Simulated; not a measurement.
# Slab bands of Bi2Se3 quintuple layer, single, part 3 of 3

Wanted: the bands of Bi2Se3 quintuple layer, single, and its levels against the vacuum.

Plane-wave DFT, PBE-D3(BJ), built-in PAW (the session's first sound run).

So far, gap, the smaller of path and mesh (eV): step 3 (bands and layer weights, PBE) 0.793; step 4 (PBE spin-orbit, other threshold) 0.338.

### Step 6. The same run with other settings: scf.algorithm = "direct_min" and hamiltonian.xc = "revpbe"

This step: plane-wave DFT, PBE, built-in PAW, but for the change named below.

A run with a changed input: it repeats the earlier run with scf.algorithm to direct_min and hamiltonian.xc from pbe to revpbe; its output block differs too.

input.yaml reads:

```yaml
crystal:
  lattice:
    - [4.19, 0.0, 0.0]
    - [-2.095, 3.6286464419, 0.0]
    - [0.0, 0.0, 25.2]
  atoms:
    - { symbol: Se, position: [0.3333333333, 0.6666666667, 0.3627943089] }
    - { symbol: Bi, position: [0.6666666667, 0.3333333333, 0.42415941] }
    - { symbol: Se, position: [0.0, 0.0, 0.4999999816] }
    - { symbol: Bi, position: [0.3333333333, 0.6666666667, 0.5758406099] }
    - { symbol: Se, position: [0.6666666667, 0.3333333333, 0.6372056896] }
kpoints:
  mp_grid: { grid: [12, 12, 1] }
  band_path:
    path: [[0, 0, 0], [0.5, 0, 0], [0.33333333, 0.33333333, 0], [0, 0, 0]]
    npoints: 24
hamiltonian:
  xc: revpbe
scf:
  occupations: { method: fermi_dirac, width: 0.05 }
  convergence: { dr2_threshold: 1.0e-09 }
  algorithm: direct_min
efield:
  axis: 3
  dipole_correction: true
  ramp_position: 0.97
  ramp_width: 0.06
output:
  fatbands: true
  dos: { projected: true, e_range: [-8, 5] }
  write_potential: true
  write_density: true
  volumetric_format: npy
```

Launch:

```console
> dft run input.yaml --threads 4 --pin off --max-ram 6144MiB --backend cpu --events-out ev --progress --plain --runs-dir out
```

Numbers of over 12 decimals in the logs are rounded to 6 here.

What it wrote:

```text
[...]
Crystal: 5 atoms, lattice volume = 383.142 Å³
Basis set: ecut = 420 eV, 7351 PW (Γ)
Bands: 47, of which v1, the nominal top of the filled ones, is band 39 counted from 1 (38 counted from 0)
Symmetry: 6 space group operations
k-points: 19 of 144 (time reversal used)
[...]
SCF iter   1: F=—  HF=-41237.461768 eV  |F-HF|=—  |Δ(HF+E_count)|=         —  Δρ=1.09e-3  dr2=8.03e-3  ethr=1.77e-3  p=0.000 e·Å  D=1.23e-7 V/Å  ΔV_dip=-0.00 eV  dr2_dipole=1.59e-9  V_vac-E_F(+/−)=5.47/5.47 eV  ⟨swp⟩=17.4  Hψ=3907  notcnv=5
[...]
SCF iter   8: F=-41237.463996 eV  HF=-41237.463996 eV  |F-HF|=4.37e-11  |Δ(HF+E_count)|=  2.62e-10  Δρ=6.18e-8  dr2=4.14e-11  ethr=1.55e-12  p=0.000 e·Å  D=4.54e-8 V/Å  ΔV_dip=-0.00 eV  dr2_dipole=3.38e-13  V_vac-E_F(+/−)=5.42/5.42 eV  ⟨swp⟩=2.7  Hψ=1667  notcnv=0
SCF 1 converged in 8 iterations: F = -41237.463996 eV  dr2 = 4.14e-11
[...]
SCF converged after 8 iterations
Stability not checked: this state was not tested for a lower state beside it, because a direct minimisation reached the state, and no test of it is asked (direct_minimisation; see scf.lower_state_search)
Free energy (F): -41237.463996 eV
[...]
Internal energy: -41237.463983 eV  (E = F + TS)
E sigma→0 (E₀):  -41237.463990 eV
Entropy (-TS):   -0.000013 eV (-0.003 meV/atom)
Fermi energy:    -0.067441 eV
Dipole field:    D = 0.000001 V/Å  (p = 0.000001 e·Å, saw-weighted, corrected)
Work function:   Φ+ = 5.4223 eV   Φ− = 5.4223 eV
[...]
--- Band table (eV; the first three rows and the last of 19) ---
  k-point 0: bands = [... 35 lower, -1.2716, -1.2716, -1.2238, -0.9802, 0.2792, 1.5493, 1.5493, 2.0397, ... 4 higher]
  k-point 1: bands = [... 35 lower, -1.6491, -1.2278, -0.9584, -0.6997, 0.7056, 1.2994, 1.6635, 2.3321, ... 4 higher]
  k-point 2: bands = [... 35 lower, -1.7158, -1.1984, -0.9255, -0.6441, 1.0214, 1.8878, 1.9189, 2.2194, ... 4 higher]
  k-point 18: bands = [... 35 lower, -2.7118, -1.7688, -0.8868, -0.8868, 1.9448, 2.5961, 2.5961, 3.9444, ... 4 higher]
```

The job ended after 92 s (4 threads of Arm Neoverse V1, shared host; peak memory 1.2 GiB).

This step gave:

- gap along the path: 0.8567 eV
- smallest direct gap along the path: 1.259 eV
- ionisation energy, upper face: 5.932 eV
- electron affinity, upper face: 5.076 eV
- gap, the smaller of path and mesh: 0.8515 eV

The density of states has structure finer than the step of the table below, so its rows give means over 0.25 eV, whole bins alone (the curve runs from -8 to 2.33 eV). Peaks (eV: height): -3.600: 7.82, -2.620: 7.39, -1.580: 7.37, -1.450: 20.9, -1.350: 9.36, -0.730: 7.54, 2.100: 10.4.

Density of states against energy, zero at the Fermi level of the run, which the smearing sets inside the gap; means over each step:

energy (eV), density of states (states/eV a cell) and a bar:
```
    -5.25        0.0 
    -5.00        0.9 ####
    -4.75        2.1 #########
    -4.50        1.6 #######
    -4.25        1.9 ########
    -4.00        2.1 #########
    -3.75        2.9 #############
    -3.50        4.9 #####################
    -3.25        5.3 #######################
    -3.00        3.6 ###############
    -2.75        4.9 #####################
    -2.50        5.9 ##########################
    -2.25        4.5 ####################
    -2.00        3.2 ##############
    -1.75        2.9 #############
    -1.50        7.0 ##############################
    -1.25        6.5 ############################
    -1.00        3.8 ################
    -0.75        6.3 ###########################
    -0.50        2.3 ##########
    -0.25        0.0 
     0.00        0.0 
     0.25        0.0 
     0.50        0.1 
     0.75        0.2 #
     1.00        0.4 ##
     1.25        1.7 #######
     1.50        2.8 ############
     1.75        2.9 #############
     2.00        5.6 ########################
```

Projected DOS per atom over height of the atomic layer and energy from the Fermi level. Layers: Se Bi Se Bi Se from below.

Ten even steps from '0' (0.00 states/eV) to '9' (1.99 states/eV), each cell a mean:
```
47074
24042
12021
00000
00000
00000
71617
60906
61616
52225
74347
43434
44544
12321
12321
01210
00000
00000
00000
00000
00000
00000
```
Columns: height of the atomic layer (Å) from 9.14 to 16.1 (not evenly spaced); rows upwards: energy from the Fermi level (eV) from -7.96 to 2.35.

The electronic bands at the labelled points (eV, zero at the Fermi level of the run, which the smearing sets inside the gap):

```csv
point,band 36,band 37,band 38,band 39,band 40,band 41,band 42,band 43
Γ,-1.20,-1.20,-1.16,-0.91,0.35,1.62,1.62,2.11
halfway,-1.60,-1.41,-1.16,-0.53,1.21,2.22,2.29,2.83
M,-2.17,-1.41,-1.30,-1.03,1.25,2.39,2.56,3.12
halfway,-2.57,-1.46,-1.14,-0.73,1.97,2.06,2.72,3.61
K,-2.64,-1.70,-0.82,-0.82,2.01,2.66,2.66,4.01
halfway,-2.00,-1.30,-0.78,-0.66,1.65,2.00,2.47,2.79
Γ,-1.20,-1.20,-1.16,-0.91,0.35,1.62,1.62,2.11
```

| quantity | this run | earlier run | difference |
| --- | --- | --- | --- |
| ionisation energy, upper face (eV) | 5.932 | 6.016 | -0.083 |
| electron affinity, upper face (eV) | 5.076 | 5.216 | -0.14 |
| gap along the path (eV) | 0.8567 | 0.7994 | 0.057 |
| smallest direct gap along the path (eV) | 1.259 | 1.219 | 0.041 |

What moves beyond 0.01 in its unit (for the dipole 0.5 % and 5e-5 e·Å): electron affinity, upper face (-0.141 eV), ionisation energy, upper face (-0.0833 eV), gap along the path (+0.0573 eV) and smallest direct gap along the path (+0.0408 eV).

### Step 7. Results

```json
{
 "ionisation energy, upper face, without spin-orbit coupling": "6.02 eV",
 "electron affinity, upper face, without spin-orbit coupling": "5.22 eV",
 "ionisation energy, upper face, with spin-orbit coupling": "5.93 eV",
 "electron affinity, upper face, with spin-orbit coupling": "5.59 eV",
 "gap without spin-orbit coupling": "0.793 eV",
 "gap with spin-orbit coupling": "0.338 eV"
}
```

The slab is too thin to part surface from interior; its gap is 0.79 eV. Spin-orbit coupling changes the gap from 0.79 to 0.34 eV. The slab has an inversion centre, so with spin-orbit coupling every level stays doubly degenerate, and a Rashba splitting of one face can't be read off as a split pair. Semilocal functionals give gaps that are too small, and confinement in a thin slab widens them. The in-plane lattice is held at a typed value, so part of the relaxation answers the strain against the functional's own lattice constant. Image-potential states are missing at this level, since the potential falls off too fast in the vacuum.

[Logs are printed without paths, hosts, clocks, repeated set-up lines and the standing remarks that a program may print on its own settings, such as how far it seeks lower states.]

[Hosts, paths, dates, database ids (printed as entryN), source tags and the programs' standing remarks are cut or masked in the printed files.]

[Maps of the electrostatic potential energy from the program leave out the sawtooth potential of an applied field or a dipole correction, so their vacuum need not be flat; planar profiles and work functions include it.]

[The density of states shown here was stored with 400 of the rows of the run's finer table, so its peaks can read low, often by over a quarter, or be missed, and its means over a window can be off by a tenth or more.]
